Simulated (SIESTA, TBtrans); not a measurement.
# Transport through 13 atomic layers of GaP(001), P-terminated, between Fe(100) leads (relaxed at zero bias, lead layers held), part 2 of 4

Which level of theory is enough for the transmission of 13 atomic layers of GaP(001), P-terminated, between Fe(100) leads (relaxed at zero bias, lead layers held)? The current runs along the third cell vector; the first and last atoms are layers of the leads.

SIESTA 5.4.2 and TBtrans 5.4.2; PBE, numerical atomic orbitals (DZP), PseudoDojo norm-conserving files converted to PSML; other levels are named step by step (the session's first sound run).

So far. Step 2 (Relaxing the channel): The path lists 10 of the run's 13 geometries, picked evenly, with step numbers rebuilt afterwards that can be off by one. From the first geometry to the last the energy changes by -0.899 eV. Step 3 (One principal layer of the lead): SIESTA lists orbital radii in bohr. The longest on the lead's atoms, 6.58 bohr, is 3.48 Å, so two such orbitals overlap up to 6.96 Å; the nearest atoms of layers two apart are 10.11 Å apart.

**4. The junction at zero bias, case PBE, DZP, periodic**

This step: PBE, numerical atomic orbitals (DZP), PseudoDojo norm-conserving files converted to PSML; periodic run of the junction (SIESTA 5.4.2).

System of this step: 13 atomic layers of GaP(001), P-terminated, between Fe(100) leads as built, then relaxed. The cell holds 47 atoms: 34 Fe, 7 P and 6 Ga. Cell: a = 4.002 Å, b = 4.002 Å, c = 41.661 Å, α = 90.0°, β = 90.0°, γ = 90.0°. Regions: left electrode layer, 12 atoms (12 Fe); scattering region, 23 atoms (10 Fe, 7 P and 6 Ga); right electrode layer, 12 atoms (12 Fe). The structure's axis is c.

The junction runs as a periodic cell, and its Hamiltonian is saved for the transmission.

DEV.fdf

```
SystemLabel DEV
NumberOfAtoms 47
NumberOfSpecies 3
%block ChemicalSpeciesLabel
  1 26 Fe
  2 15 P
  3 31 Ga
%endblock ChemicalSpeciesLabel
LatticeConstant 1.0 Ang
%block LatticeVectors
  4.002224 0.000000 0.000000
  0.000000 4.002224 0.000000
  0.000000 0.000000 41.660825
%endblock LatticeVectors
AtomicCoordinatesFormat Ang
%block AtomicCoordinatesAndAtomicSpecies
  0.000000 0.000000 0.707500 1
  2.001112 2.001112 0.707500 1
  2.001112 0.000000 2.122500 1
  0.000000 2.001112 2.122500 1
  0.000000 0.000000 3.537500 1
  2.001112 2.001112 3.537500 1
  2.001112 0.000000 4.952500 1
  0.000000 2.001112 4.952500 1
  0.000000 0.000000 6.367500 1
  2.001112 2.001112 6.367500 1
  2.001112 0.000000 7.782500 1
  0.000000 2.001112 7.782500 1
  0.000000 0.000000 9.216937 1
  2.001112 2.001112 9.237519 1
  2.001112 0.000000 10.692515 1
  0.000000 2.001112 10.651614 1
  -0.000000 0.000000 11.744049 2
  2.001112 -0.000000 13.364520 3
  2.001112 2.001112 14.721720 2
  -0.000000 2.001112 16.094552 3
  -0.000000 0.000000 17.439621 2
  2.001112 0.000000 18.782408 3
  2.001112 2.001112 20.122528 2
  0.000000 2.001112 21.462815 3
  -0.000000 -0.000000 22.805746 2
  2.001112 -0.000000 24.150882 3
  2.001112 2.001112 25.523484 2
  -0.000000 2.001111 26.880641 3
  0.000000 0.000000 28.499187 2
  2.001112 0.000000 29.588296 1
  -0.000000 2.001112 29.544925 1
  -0.000000 0.000000 31.021573 1
  2.001111 2.001112 30.995741 1
  2.001111 -0.000000 32.437814 1
  -0.000001 2.001111 32.446150 1
  0.000000 0.000000 33.878325 1
  2.001112 2.001112 33.878325 1
  2.001112 0.000000 35.293325 1
  0.000000 2.001112 35.293325 1
  0.000000 0.000000 36.708325 1
  2.001112 2.001112 36.708325 1
  2.001112 0.000000 38.123325 1
  0.000000 2.001112 38.123325 1
  0.000000 0.000000 39.538325 1
  2.001112 2.001112 39.538325 1
  2.001112 0.000000 40.953325 1
  0.000000 2.001112 40.953325 1
%endblock AtomicCoordinatesAndAtomicSpecies
%block DM.InitSpin
  1 2.50
  2 2.50
  3 2.50
  4 2.50
  5 2.50
  6 2.50
  7 2.50
  8 2.50
  9 2.50
  10 2.50
  11 2.50
  12 2.50
  13 2.50
  14 2.50
  15 2.50
  16 2.50
  30 2.50
  31 2.50
  32 2.50
  33 2.50
  34 2.50
  35 2.50
  36 2.50
  37 2.50
  38 2.50
  39 2.50
  40 2.50
  41 2.50
  42 2.50
  43 2.50
  44 2.50
  45 2.50
  46 2.50
  47 2.50
%endblock DM.InitSpin
XC.Functional GGA
XC.Authors PBE
PAO.BasisSize DZP
PAO.EnergyShift 0.01 Ry
PAO.SplitNorm 0.15
Mesh.Cutoff 300 Ry
ElectronicTemperature 300 K
Spin polarized
MaxSCFIterations 200
SCF.MustConverge true
SCF.DM.Tolerance 0.0001
SCF.H.Tolerance 0.001 eV
SCF.Mixer.Method Pulay
SCF.Mixer.Weight 0.05
SCF.Mixer.History 10
WriteMullikenPop 1
%block kgrid.MonkhorstPack
  6 0 0 0.0
  0 6 0 0.0
  0 0 2 0.0
%endblock kgrid.MonkhorstPack
%block TS.Elecs
  Left
  Right
%endblock TS.Elecs
%block TS.Elec.Left
  HS ELEC.TSHS
  DM-init bulk
  chemical-potential Left
  semi-inf-direction -A3
  electrode-position 1
  bulk true
  Eta 0.0001 eV
  Out-of-core true
  tbt.Out-of-core false
%endblock TS.Elec.Left
%block TS.Elec.Right
  HS ELEC.TSHS
  DM-init bulk
  chemical-potential Right
  semi-inf-direction +A3
  electrode-position end -1
  bulk true
  Eta 0.0001 eV
  Out-of-core true
  tbt.Out-of-core false
%endblock TS.Elec.Right
%block TS.ChemPots
  Left
  Right
%endblock TS.ChemPots
%block TS.ChemPot.Left
  mu V/2
  contour.eq
    begin
      C-Left
      T-Left
    end
%endblock TS.ChemPot.Left
%block TS.Contour.C-Left
  part circle
  from -110.0 eV + V/2 to -10 kT + V/2
  points 40
  method g-legendre
%endblock TS.Contour.C-Left
%block TS.Contour.T-Left
  part tail
  from prev to inf
  points 10
  method g-fermi
%endblock TS.Contour.T-Left
%block TS.ChemPot.Right
  mu -V/2
  contour.eq
    begin
      C-Right
      T-Right
    end
%endblock TS.ChemPot.Right
%block TS.Contour.C-Right
  part circle
  from -110.0 eV - V/2 to -10 kT - V/2
  points 40
  method g-legendre
%endblock TS.Contour.C-Right
%block TS.Contour.T-Right
  part tail
  from prev to inf
  points 10
  method g-fermi
%endblock TS.Contour.T-Right
TS.Elecs.Neglect.Principal true
TS.Contours.Eq.Pole 2.5 eV
%block TS.Contours.nEq
  neq
%endblock TS.Contours.nEq
%block TS.Contour.nEq.neq
  part line
  from -|V|/2 - 5 kT to |V|/2 + 5 kT
  delta 0.02 eV
  method mid-rule
%endblock TS.Contour.nEq.neq
Diag.ParallelOverK true
SaveElectrostaticPotential true
DM.UseSaveDM true
SolutionMethod diagon
TS.HS.Save true
```

The run is started by

```console
$ OMP_NUM_THREADS=1 mpirun -n 8 siesta DEV.fdf > periodic.scf0.out
```

The log of the run:

```text
[set-up: chosen lines alone; mixer, timer, moment and ruler lines and repeats of a warning are left out throughout]
                           *  WELCOME TO SIESTA  *
reinit: Reading from file DEV.fdf
reinit: System Label: DEV
Semicore shell(s) with  8 electrons included in the valence for Fe
Semicore shell(s) with 10 electrons included in the valence for Ga
# WARNING: This information might be incomplete!
siesta: System type = bulk
initatomlists: Number of atoms, orbitals, and projectors:     47   845   846
redata: Spin configuration                          = collinear
redata: Mesh Cutoff                                 =   300.0000 Ry
redata: Max. number of SCF Iter                     =      200
Total number of electrons:   657.000000
siesta: k-grid: Number of k-points = 46
Attempting to read DM from file... Failed...
InitMesh: MESH = 48 x 48 x 450 = 1036800
InitMesh: Mesh cutoff (required, used) =   300.000   322.457 Ry
[...]
iscf     Eharris(eV)        E_KS(eV)     FreeEng(eV)     dDmax    Ef(eV) dHmax(eV)
   scf:    1  -128733.985566  -129439.657054  -129439.740477  0.756805 -2.326178 91.072901
   scf:    2   -14599.449329   -92721.158956   -92721.287423  0.866202 -4.169858**********
   scf:    3  -110127.885384  -127840.741585  -127840.844155  0.897694 -2.827767345.372981
   scf:    4  -129908.989645  -129584.299072  -129584.366405  0.346366 -2.899012 57.146481
   scf:    5  -129684.609261  -129652.133197  -129652.198529  0.062750 -2.996403 35.664048
   scf:    6  -129531.679389  -129621.755619  -129621.826477  0.047826 -3.070305 56.855606
   scf:    7  -129692.010553  -129694.968710  -129695.052788  0.080131 -3.529042 17.968136
   scf:    8  -129713.743779  -129720.126469  -129720.210244  0.112643 -4.150654 14.724606
   scf:    9  -129720.114476  -129723.127492  -129723.213323  0.028117 -4.251236 12.617286
   scf:   10  -129729.877751  -129727.553127  -129727.642751  0.018465 -4.288619  5.578483
   scf:   11  -129728.310725  -129728.616838  -129728.708823  0.022468 -4.276478  5.696857
   scf:   12  -129728.919726  -129728.818794  -129728.911363  0.007217 -4.264044  4.860019
[... 39 further cycles ...]
   scf:   52  -129729.574786  -129729.574610  -129729.662211  0.000726 -4.274569  0.009626
   scf:   53  -129729.574606  -129729.574609  -129729.662215  0.000066 -4.274540  0.009597
   scf:   54  -129729.574716  -129729.574662  -129729.662241  0.000227 -4.274588  0.007143
   scf:   55  -129729.574951  -129729.574796  -129729.662292  0.000770 -4.274748  0.004465
   scf:   56  -129729.575435  -129729.575065  -129729.662352  0.001620 -4.275071  0.003314
   scf:   57  -129729.575100  -129729.575082  -129729.662354  0.000128 -4.275058  0.004343
   scf:   58  -129729.575187  -129729.575134  -129729.662361  0.000254 -4.275076  0.001162
   scf:   59  -129729.575148  -129729.575141  -129729.662362  0.000042 -4.275072  0.001153
   scf:   60  -129729.575131  -129729.575136  -129729.662364  0.000104 -4.275052  0.001671
   scf:   61  -129729.575166  -129729.575151  -129729.662365  0.000084 -4.275074  0.003622
   scf:   62  -129729.575143  -129729.575147  -129729.662366  0.000113 -4.275057  0.000842
   scf:   63  -129729.575155  -129729.575151  -129729.662367  0.000038 -4.275061  0.000751
SCF Convergence by DM+H criterion
max |DM_out - DM_in|         :     0.0000376789
max |H_out - H_in|      (eV) :     0.0007513732
SCF cycle converged after 63 iterations
[...]
siesta: E_KS(eV) =          -129729.5752
[...]
Max    0.337942    constrained
[...]
[... cut ...]
[...]
siesta: Final energy (eV):
siesta:  Band Struct. =  -21297.039634
siesta:       Kinetic =   64047.259934
siesta:       Hartree =  550325.345533
siesta:         Edftu =       0.000000
siesta:       Eso     =       0.000000
siesta:    Ext. field =       0.000000
siesta:         Exch. =  -19154.521557
siesta:         Corr. =   -1114.086041
siesta:     Bulk bias =       0.000000
siesta:   Exch.-corr. =  -20268.607599
siesta:  Ion-electron =-1166843.071261
siesta:       Ion-ion =  443009.498241
siesta:       Ekinion =       0.000000
siesta: D3 dispersion =       0.000000
siesta:         Total = -129729.575151
siesta:         Fermi =      -4.275061
[...]
WARNING: BASIS_ENTHALPY and BASIS_HARRIS_ENTHALPY files are deprecated. They will be removed in future releases.
[...]
Job completed
Job completed
```

The job ended after 29 min (8 MPI ranks of Arm Neoverse V2, shared host; peak memory 3.3 GiB).

This step gave:

```
free energy  : -129729.6624 eV
Fermi energy : -4.275 eV
orbitals     : 845
```

Mulliken moment by element, in μB:

| element | atoms | mean | spread (r.m.s.) | least | largest |
| --- | --- | --- | --- | --- | --- |
| Fe | 34 | 2.23 | 0.11 | 1.87 | 2.40 |
| P | 7 | -0.04 | 0.05 | -0.12 | 0.00 |
| Ga | 6 | -0.02 | 0.02 | -0.05 | 0.00 |

The atoms farthest from the mean of their element:

| atom | x, y, z (Å) | Mulliken moment (μB) |
| --- | --- | --- |
| Fe31 | 0.00, 2.00, 29.54 | 1.87 |
| Fe15 | 2.00, 0.00, 10.69 | 1.89 |
| Fe13 | 0.00, 0.00, 9.22 | 2.40 |
| Fe32 | 0.00, 0.00, 31.02 | 2.38 |
| Fe14 | 2.00, 2.00, 9.24 | 2.37 |
| Fe34 | 2.00, 0.00, 32.44 | 2.37 |
| Fe33 | 2.00, 2.00, 31.00 | 2.36 |
| Fe12 | 0.00, 2.00, 7.78 | 2.35 |

This run is periodic; the leads' self-energies come in only at the next step. The largest force on an atom between the electrode layers is 0.34 eV/Å.

[end of part 2 of 4]

[Logs are printed without paths, hosts, clocks, repeated set-up lines and the standing remarks that a program may print on its own settings, such as how far it seeks lower states.]

[Hosts, paths, dates, database ids (printed as entryN), source tags and the programs' standing remarks are cut or masked in the printed files.]

[The hand estimate by Mott's formula is printed only where it lies within 25 % of the full integral.]
